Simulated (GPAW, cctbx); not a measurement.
# Reading charge transfer from structure factors

(GaN)3(AlN)3, P-4m2 (no. 115), a = 3.1870 Å, b = 3.1870 Å, c = 13.5165 Å, α = 90.00°, β = 90.00°, γ = 90.00°.

```csv
atom,mult.,x,y,z
Ga1,2,0,0,0.8258
Ga2,1,1/2,1/2,0
Al1,2,1/2,1/2,0.3406
Al2,1,0,0,1/2
N1,2,1/2,0,0.9129
N2,2,1/2,0,0.2622
N3,2,0,1/2,0.4202
```

The cell is a (GaN)3(AlN)3 superlattice along [001] of the zinc-blende type, started at the mean lattice constant and relaxed freely, with no substrate.

Absolute values of the static structure factors of the conventional cell from DFT (PBE, GPAW) against free spherical atoms, in electrons:

| hkl | d (Å) | free atoms | crystal |
| --- | --- | --- | --- |
| 001 | 13.517 | 30.94 | 30.88 |
| 002 | 6.758 | 2.70 | 2.68 |
| 003 | 4.505 | 15.86 | 15.71 |
| 004 | 3.379 | 5.73 | 5.67 |
| 100 | 3.187 | 16.59 | 16.52 |
| 101 | 3.102 | 1.43 | 1.42 |
| 102 | 2.883 | 38.30 | 38.22 |
| 005 | 2.703 | 41.04 | 40.62 |
| 103 | 2.602 | 106.44 | 107.05 |
| 104 | 2.318 | 20.03 | 20.11 |

**Question.** Which way does charge move, and which reflections show it best?

Project each element's phase sum on the total phase. |F| rises if density moves to atoms that scatter in phase and falls if it moves to atoms that scatter against it; the rule is for low angles, since changes of shape take over beyond. Where all elements are in phase the terms compete, and the compactness of the donor's and the acceptor's density matters too.

| hkl | Ga in phase | Al in phase | N in phase | change (e) | (%) |
| --- | --- | --- | --- | --- | --- |
| 001 | +1.9 | -2.1 | -0.2 | -0.06 | -0.2 |
| 002 | +0.2 | -0.2 | 0.0 | -0.01 | -0.5 |
| 003 | +1.0 | -1.0 | -0.2 | -0.14 | -0.9 |
| 004 | +0.3 | -0.3 | -0.1 | -0.06 | -1.1 |
| 100 | +1.0 | -1.0 | 0.0 | -0.06 | -0.4 |
| 101 | +0.1 | -0.1 | 0.0 | -0.01 | -0.3 |
| 102 | +2.2 | -1.8 | 0.0 | -0.09 | -0.2 |
| 005 | +2.4 | -1.6 | -1.0 | -0.42 | -1.0 |

Low-angle reflections that set elements apart and change by more than 0.05 e: 001, 003, 004, 100, 102 and 005 (002 and 101 hardly move and tell little). The signs fit a gain of density on N and a loss on Ga and Al. The best witness is 004, -1.1 %, where N enters with -0.1. The real-space density agrees: Voronoi charges Ga +0.45, Al +0.44, N -0.44 e. The shortest bond, Al–N, has Δρ = +0.18 e/Å³ at its midpoint, on a slope that rises towards one atom.

Wall times of the underlying runs (AlGaN2), on shared hosts:

| program | run | level | atoms | k-mesh | cutoff | hardware | wall time |
| --- | --- | --- | --- | --- | --- | --- | --- |
| GPAW | relaxation | PBE | 12 | 7×7×2 | 900 eV | 4 MPI ranks of Arm Neoverse V1 | 5.1 min |
| GPAW | SCF and density | PBE | 12 | 8×8×2 | 550 eV | 4 MPI ranks of Arm Neoverse V1 | 31 s |
| cctbx | structure factors | – | – | – | – | 1 thread of Arm Neoverse V1 | 0.3 s |

Each time is that of one step. Some steps read the files of earlier runs, which need not all be listed here.

[Outputs are excerpts: Python notices, other lines and further rows are left out; steps that failed or that the build refused (PBEsol, TPSS) are not shown.]

[Logs are printed without paths, hosts, clocks, repeated set-up lines and the standing remarks that a program may print on its own settings, such as how far it seeks lower states.]
